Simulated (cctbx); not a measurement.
# Accept or mend?

Cell a = 4.2820 Å, b = 4.2820 Å, c = 9.8990 Å, α = 90.00°, β = 90.00°, γ = 90.00°; space group P4/mmm (no. 123). The compound is YbBi2S4Cl.

The data are simulated with cctbx, not measured: Cu Kα, λ = 1.54184 Å, to d = 0.83 Å, 80 % of the full sphere, strongest reflection 70000 counts, noise from counting, a 6 % proportional error and a noise floor of 8 counts (s.d.); no absorption.

An anisotropic refinement with weights 1/σ² prints:

```text
Rint 0.046, 133 unique reflections to 0.84 A
cycle     R1     wR2    GooF  max shift (A)
   1  0.3907  0.7031  29.939   0.00000
final R1 0.3907 wR2 0.7031 GooF 29.939  parameters 11  data/parameter 12.1
atom        x        y        z      Ueq    occ   su(xyz)  su(Uiso or U11)
Yb1    0.50000  0.50000  0.27790   0.0034  1.000  0.00100  0.0120
Bi1    0.00000  0.00000  0.00000   0.0038  1.000  0.00000  0.0075
Cl1    0.00000  0.00000  0.50000   0.0076  1.000  0.00000  0.0375
S1     0.00000  0.50000  0.15282   0.0050  1.000  0.00689  0.0345
difference map: max 170.01 min -36.77 rms 7.74
Q1    0.5000  0.5000  0.2771    2  173.33  0.01 A from Yb1
Q2    0.5000  0.5000  0.1471    2   47.82  1.30 A from Yb1
Q3    0.0000  0.0000  0.0000    1   34.34  0.00 A from Bi1
Q4    0.0000  0.0000  0.5000    1   21.58  0.00 A from Cl1
Q5    0.0000  0.0000  0.2789    2   21.38  2.19 A from Cl1
Q6    0.5000  0.5000  0.4096    2   11.90  1.30 A from Yb1
```

**Question.** Can this result stand? If not, what is the likely fault?

Mend it. The fault: elements exchanged: Bi1 is Yb and Yb1 is Bi. Against the right model at the same level, R1 goes from 0.0106 to 0.3907 and GooF from 0.92 to 29.94 and the top difference peak, 173.3 e/Å³, lies on Yb1. Bi1 has 13 electrons too many, yet its U moves the other way: dispersion, the scale or a false minimum can outweigh the electron count; Yb1 has 13 electrons too few and its U shrinks to make up, as expected.

The compound is YbBi2S4Cl. The right model at the same level gives:

```text
Rint 0.046, 133 unique reflections to 0.84 A
cycle     R1     wR2    GooF  max shift (A)
   1  0.0107  0.0217   0.926   0.00023
   2  0.0106  0.0215   0.917   0.00000
final R1 0.0106 wR2 0.0215 GooF 0.917  parameters 11  data/parameter 12.1
atom        x        y        z      Ueq    occ   su(xyz)  su(Uiso or U11)
Bi1    0.50000  0.50000  0.27789   0.0034  1.000  0.00002  0.0001
Yb1    0.00000  0.00000  0.00000   0.0038  1.000  0.00000  0.0002
Cl1    0.00000  0.00000  0.50000   0.0074  1.000  0.00000  0.0006
S1     0.00000  0.50000  0.15284   0.0050  1.000  0.00011  0.0004
difference map: max 0.66 min -1.06 rms 0.18
Q1    0.0000  0.5000  0.3694    4    0.67  2.14 A from S1
Q2    0.0000  0.3604  0.5000    4    0.59  1.54 A from Cl1
Q3    0.0000  0.0000  0.1835    2    0.53  1.82 A from Yb1
Q4    0.1347  0.5000  0.4048    8    0.49  2.01 A from Bi1
Q5    0.0000  0.4295  0.0649    8    0.45  0.92 A from S1
Q6    0.1521  0.4187  0.1438   16    0.43  0.74 A from S1
```

The model is made up (kin elements in a known structure type, no relaxation), so it says nothing on whether the phase exists.

Run times and hardware (cctbx, YbBi2S4Cl), all on 1 thread of Arm Neoverse V2, shared host:

| run | wall time |
| --- | --- |
| refinement | 0.33 s |
| refinement (altered settings) | 0.33 s |

[Middle refinement cycles are left out of these outputs.]

[Logs are printed without paths, hosts, clocks, repeated set-up lines and the standing remarks that a program may print on its own settings, such as how far it seeks lower states.]
